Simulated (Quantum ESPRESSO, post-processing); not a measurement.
# AlP/GaP(110) interfaces, stepped through the in-plane cubic lattice constant, part 10 of 10

Aim: how the results for AlP/GaP(110) interfaces change with the in-plane cubic lattice constant.

Quantum ESPRESSO 7.5; plane-wave DFT, PBE, GBRV ultrasoft pseudopotentials.

So far. Step 23 (Relaxing cell and ions, 5.55 Å):  The last row is no step: it is a fresh SCF in the final cell with a new plane-wave basis, +0 meV from the row before. Step 25 (Variable-cell relaxation, 5.55 Å):  The last row is no step: it is a fresh SCF in the final cell with a new plane-wave basis, +0 meV from the row before.

The structure was built from a prototype and need not be the compound's stable phase.

## (26) Ground state, 5.55 Å

The input, m7.bulk.in:

```
&control
  prefix = 'm7.bulk'
  outdir = './out'
  pseudo_dir = './pseudo'
  calculation = 'scf'
  tprnfor = .true.
/
&system
  ibrav = 0
  nat = 4
  ntyp = 2
  ecutwfc = 40
  ecutrho = 200
  occupations = 'smearing'
  smearing = 'fd'
  degauss = 0.002
  nbnd = 28
/
&electrons
  conv_thr = 1e-09
  mixing_beta = 0.4
  electron_maxstep = 120
/
ATOMIC_SPECIES
  Ga  69.7230  ga_pbe_v1.4.uspp.F.UPF
  P   30.9738  p_pbe_v1.5.uspp.F.UPF
CELL_PARAMETERS angstrom
  5.55000000000000 0.00000000000000 0.00000000000000
  0.00000000000000 3.92444263600000 0.00000000000000
  0.00000000000000 0.00000000000000 3.88339329100000
ATOMIC_POSITIONS crystal
  Ga  0.000668593400 0.000000000000 0.000000000000
  P   0.249331448500 0.500000000000 0.000000000000
  Ga  0.500668510600 0.500000000000 0.500000000000
  P   0.749331447500 0.000000000000 0.500000000000
K_POINTS automatic
  6 8 8 0 0 0
```

Command:

```console
OMP_NUM_THREADS=1 mpirun -n 4 pw.x -nk 4 -in m7.bulk.in > m7.bulk.out
```

The log of the run:

```text
[banner, memory and clock lines left out]
Program PWSCF v.7.5 starts
[...]
Message from routine setup:
[...]
number of electrons       =        48.00
     number of Kohn-Sham states=           28
     kinetic-energy cutoff     =      40.0000  Ry
     charge density cutoff     =     200.0000  Ry
[...]
number of k points=   100  Fermi-Dirac smearing, width (Ry)=  0.0020
[...]
Dense  grid:    27259 G-vectors     FFT dimensions: (  48,  36,  36)
[...]
Starting wfcs are   32 randomized atomic wfcs
[...]
estimated scf accuracy    <      13.83781760 Ry
[...]
estimated scf accuracy    <       1.73702991 Ry
[...]
estimated scf accuracy    <       0.18783889 Ry
[...]
estimated scf accuracy    <       0.00860219 Ry
[...]
estimated scf accuracy    <       0.00038820 Ry
[...]
estimated scf accuracy    <       0.00043887 Ry
[...]
estimated scf accuracy    <       0.00000168 Ry
[...]
estimated scf accuracy    <       0.00000487 Ry
[...]
estimated scf accuracy    <       0.00000004 Ry
[...]
estimated scf accuracy    <       0.00000001 Ry
[...]
the Fermi energy is     7.9342 ev
!    total energy              =    -861.84211921 Ry
     estimated scf accuracy    <          2.8E-10 Ry
     smearing contrib. (-TS)   =      -0.00000000 Ry
     internal energy E=F+TS    =    -861.84211921 Ry
[...]
one-electron contribution =    -802.10815605 Ry
     hartree contribution      =     417.01334170 Ry
     xc contribution           =    -108.92246663 Ry
     ewald contribution        =    -367.82483823 Ry
     convergence has been achieved in  11 iterations
[...]
Total force =     0.000160     Total SCF correction =     0.000006
[...]
```

The job ended after 31 s (4 MPI ranks of Arm Neoverse V2, shared host; peak memory 0.42 GiB).

Numbers from this step:

| Property | Result |
| --- | --- |
| free energy | -11725.9594 eV |
| Fermi energy | 7.934 eV |
| valence top, on the run's zero | 7.203 eV |
| conduction bottom, on the run's zero | 8.619 eV |
| gap by band count | 1.415 eV |

## (27) Self-consistent run, 5.55 Å

System of this step: AlP/GaP(110) superlattice, 6 + 6 layers, a = 5.55 Å in the plane. The cell holds 24 atoms: 6 Al, 12 P and 6 Ga. Its edges and angles: a = 5.550 Å, b = 3.924 Å, c = 23.305 Å, α = 90.0°, β = 90.0°, γ = 90.0°. The structure's axis is c.

The input, m7.scf.in:

```
&control
  prefix = 'm7.scf'
  outdir = './out'
  pseudo_dir = './pseudo'
  calculation = 'scf'
  tprnfor = .true.
/
&system
  ibrav = 0
  nat = 24
  ntyp = 3
  ecutwfc = 40
  ecutrho = 200
  occupations = 'smearing'
  smearing = 'fd'
  degauss = 0.002
/
&electrons
  conv_thr = 1e-08
  mixing_beta = 0.4
  electron_maxstep = 160
  mixing_mode = 'TF'
  mixing_ndim = 12
/
ATOMIC_SPECIES
  Al  26.9815  al_pbe_v1.uspp.F.UPF
  P   30.9738  p_pbe_v1.5.uspp.F.UPF
  Ga  69.7230  ga_pbe_v1.4.uspp.F.UPF
CELL_PARAMETERS angstrom
  5.55000000000000 0.00000000000000 0.00000000000000
  0.00000000000000 3.92444263600000 0.00000000000000
  0.00000000000000 0.00000000000000 23.30479239300000
ATOMIC_POSITIONS crystal
  Al  0.000700012500 0.000000000000 0.000000000000
  P   0.249299952200 0.500000000000 0.000000000000
  Al  0.500700009000 0.500000000000 0.083349183603
  P   0.749300026300 0.000000000000 0.083349183603
  Al  0.000700012500 0.000000000000 0.166698367207
  P   0.249299952200 0.500000000000 0.166698367207
  Al  0.500700009000 0.500000000000 0.250047550810
  P   0.749300026300 0.000000000000 0.250047550810
  Al  0.000700012500 0.000000000000 0.333396734413
  P   0.249299952200 0.500000000000 0.333396734413
  Al  0.500700009000 0.500000000000 0.416745918016
  P   0.749300026300 0.000000000000 0.416745918016
  Ga  0.000668593400 0.000000000000 0.500095101620
  P   0.249331448500 0.500000000000 0.500095101620
  Ga  0.500668510600 0.500000000000 0.583412584683
  P   0.749331447500 0.000000000000 0.583412584683
  Ga  0.000668593400 0.000000000000 0.666730067746
  P   0.249331448500 0.500000000000 0.666730067746
  Ga  0.500668510600 0.500000000000 0.750047550810
  P   0.749331447500 0.000000000000 0.750047550810
  Ga  0.000668593400 0.000000000000 0.833365033873
  P   0.249331448500 0.500000000000 0.833365033873
  Ga  0.500668510600 0.500000000000 0.916682516937
  P   0.749331447500 0.000000000000 0.916682516937
K_POINTS automatic
  4 6 1 0 0 0
```

Command:

```console
OMP_NUM_THREADS=1 mpirun -n 4 pw.x -nk 2 -in m7.scf.in > m7.scf.out
```

The log of the run:

```text
[banner, memory and clock lines left out]
Program PWSCF v.7.5 starts
[...]
Message from routine setup:
[...]
number of electrons       =       192.00
     number of Kohn-Sham states=          115
     kinetic-energy cutoff     =      40.0000  Ry
     charge density cutoff     =     200.0000  Ry
[...]
number of k points=    12  Fermi-Dirac smearing, width (Ry)=  0.0020
[...]
Dense  grid:   163545 G-vectors     FFT dimensions: (  48,  36, 200)
[...]
Starting wfcs are  144 randomized atomic wfcs
[...]
negative rho (up, down):  4.117E-04 0.000E+00
[...]
estimated scf accuracy    <    1843.88001952 Ry
[...]
negative rho (up, down):  8.171E-01 0.000E+00
[...]
estimated scf accuracy    <    1174.87803386 Ry
[...]
negative rho (up, down):  3.225E-01 0.000E+00
[...]
estimated scf accuracy    <      17.61999363 Ry
[...]
negative rho (up, down):  7.194E-03 0.000E+00
[...]
estimated scf accuracy    <       7.18946850 Ry
[...]
negative rho (up, down):  6.712E-03 0.000E+00
[...]
estimated scf accuracy    <      33.60685239 Ry
[...]
negative rho (up, down):  2.749E-03 0.000E+00
[...]
estimated scf accuracy    <      21.99826203 Ry
[...]
negative rho (up, down):  2.766E-02 0.000E+00
[...]
estimated scf accuracy    <       3.88247700 Ry
[...]
negative rho (up, down):  1.344E-02 0.000E+00
[...]
estimated scf accuracy    <       1.46216800 Ry
[...]
negative rho (up, down):  2.432E-03 0.000E+00
[...]
estimated scf accuracy    <       1.06280992 Ry
[...]
estimated scf accuracy    <       0.61316382 Ry
[...]
estimated scf accuracy    <       0.28280060 Ry
[...]
negative rho (up, down):  2.340E-05 0.000E+00
[...]
estimated scf accuracy    <       0.18712168 Ry
[...]
negative rho (up, down):  6.398E-06 0.000E+00
[...]
estimated scf accuracy    <       0.08523707 Ry
[...]
estimated scf accuracy    <       0.05091954 Ry
[...]
estimated scf accuracy    <       0.02546173 Ry
[...]
estimated scf accuracy    <       0.01385679 Ry
[...]
estimated scf accuracy    <       0.00215206 Ry
[...]
estimated scf accuracy    <       0.00007336 Ry
[...]
estimated scf accuracy    <       0.00006928 Ry
[...]
estimated scf accuracy    <       0.00000408 Ry
[...]
estimated scf accuracy    <       0.00000065 Ry
[...]
estimated scf accuracy    <       0.00000082 Ry
[...]
estimated scf accuracy    <       0.00000011 Ry
[...]
estimated scf accuracy    <       0.00000010 Ry
[...]
estimated scf accuracy    <       0.00000003 Ry
[...]
estimated scf accuracy    <       0.00000002 Ry
[...]
estimated scf accuracy    <       0.00000001 Ry
[...]
the Fermi energy is     6.8878 ev
!    total energy              =   -2719.42726366 Ry
     estimated scf accuracy    <          7.1E-09 Ry
     smearing contrib. (-TS)   =      -0.00000000 Ry
     internal energy E=F+TS    =   -2719.42726366 Ry
[...]
one-electron contribution =   -5214.75141053 Ry
     hartree contribution      =    2672.65830124 Ry
     xc contribution           =    -388.01789596 Ry
     ewald contribution        =     210.68374160 Ry
     convergence has been achieved in  28 iterations
[...]
Total force =     0.006296     Total SCF correction =     0.000501
[...]
```

Run time: 6.9 min. Hardware: 4 MPI ranks; peak memory 1.5 GiB; 28 min of CPU time.

Numbers from this step:

| Quantity | Value |
| --- | --- |
| free energy | -36999.6928 eV |
| Fermi energy | 6.888 eV |

## (28) The line-up

Read from the output:

* mean potential in the stack, first crystal: 2.096 eV
* valence top over the bulk's mean potential, first crystal: 3.618 eV
* conduction bottom over the bulk's mean potential, first crystal: 5.218 eV
* slope of the running mean in the stack, first crystal: 2.49e-4 eV/Å
* period along the stack, first crystal: 3.885 Å
* mean potential in the stack, second crystal: 1.942 eV
* valence top over the bulk's mean potential, second crystal: 4.239 eV
* conduction bottom over the bulk's mean potential, second crystal: 5.655 eV
* slope of the running mean in the stack, second crystal: -2.45e-4 eV/Å
* period along the stack, second crystal: 3.883 Å

## (29) The series side by side

The series in one table:

| the in-plane cubic lattice constant | valence offset (eV) | conduction offset (eV) | gap of the second crystal on the mesh (eV) | period of the second crystal (Å) |
| --- | --- | --- | --- | --- |
| 5.43 Å | 0.4693 | 0.4745 | 1.442 | 3.926 |
| 5.447 Å | 0.4705 | 0.4721 | 1.488 | 3.919 |
| 5.464 Å | 0.4741 | 0.4544 | 1.512 | 3.913 |
| 5.481 Å | 0.4779 | 0.4384 | 1.534 | 3.907 |
| 5.499 Å | 0.475 | 0.4216 | 1.557 | 3.901 |
| 5.516 Å | 0.4773 | 0.3771 | 1.537 | 3.894 |
| 5.533 Å | 0.4747 | 0.3315 | 1.476 | 3.889 |
| 5.55 Å | 0.4677 | 0.2831 | 1.415 | 3.883 |

## (30) A check by hand

For the member at 5.55: valence offset = (4.239 + 1.942) − (3.618 + 2.096) = 0.467 eV, each valence top over its crystal's mean potential plus that mean in the stack.

A least-squares line through the valence offset has a slope of 0.0114 eV per unit of the series and misses single members by up to 0.006 eV.

## (31) Outcome

| Item | Value |
| --- | --- |
| valence offset, at 5.43 Å and at 5.55 Å | 0.47, 0.47 eV |
| conduction offset, at 5.43 Å and at 5.55 Å | 0.47, 0.28 eV |
| gap of the second crystal on the mesh, at 5.43 Å and at 5.55 Å | 1.44, 1.42 eV |
| period of the second crystal, at 5.43 Å and at 5.55 Å | 3.93, 3.88 Å |

What this shows: The series holds 8 members (PBE, GBRV ultrasoft). From 5.43 Å to 5.55 Å the valence offset goes from 0.47 to 0.47 eV by way of 0.48 at 5.481 Å. From 5.43 Å to 5.55 Å the conduction offset falls from 0.47 to 0.28 eV. From 5.43 Å to 5.55 Å the gap of the second crystal on the mesh goes from 1.44 to 1.42 eV by way of 1.56 at 5.499 Å. From 5.43 Å to 5.55 Å the period of the second crystal stays within 0.043 Å. Interfaces are abrupt and unrelaxed; gaps of this level are too small; no spin-orbit coupling; edges are those of the mesh; strain splits the edges.

[Logs are printed without paths, hosts, clocks, repeated set-up lines and the standing remarks that a program may print on its own settings, such as how far it seeks lower states.]

[Hosts, paths, dates, database ids (printed as entryN), source tags and the programs' standing remarks are cut or masked in the printed files.]

[Maps of the electrostatic potential energy from the unnamed code leave out the sawtooth potential of an applied field or a dipole correction, so their vacuum need not be flat; planar profiles and work functions include it.]
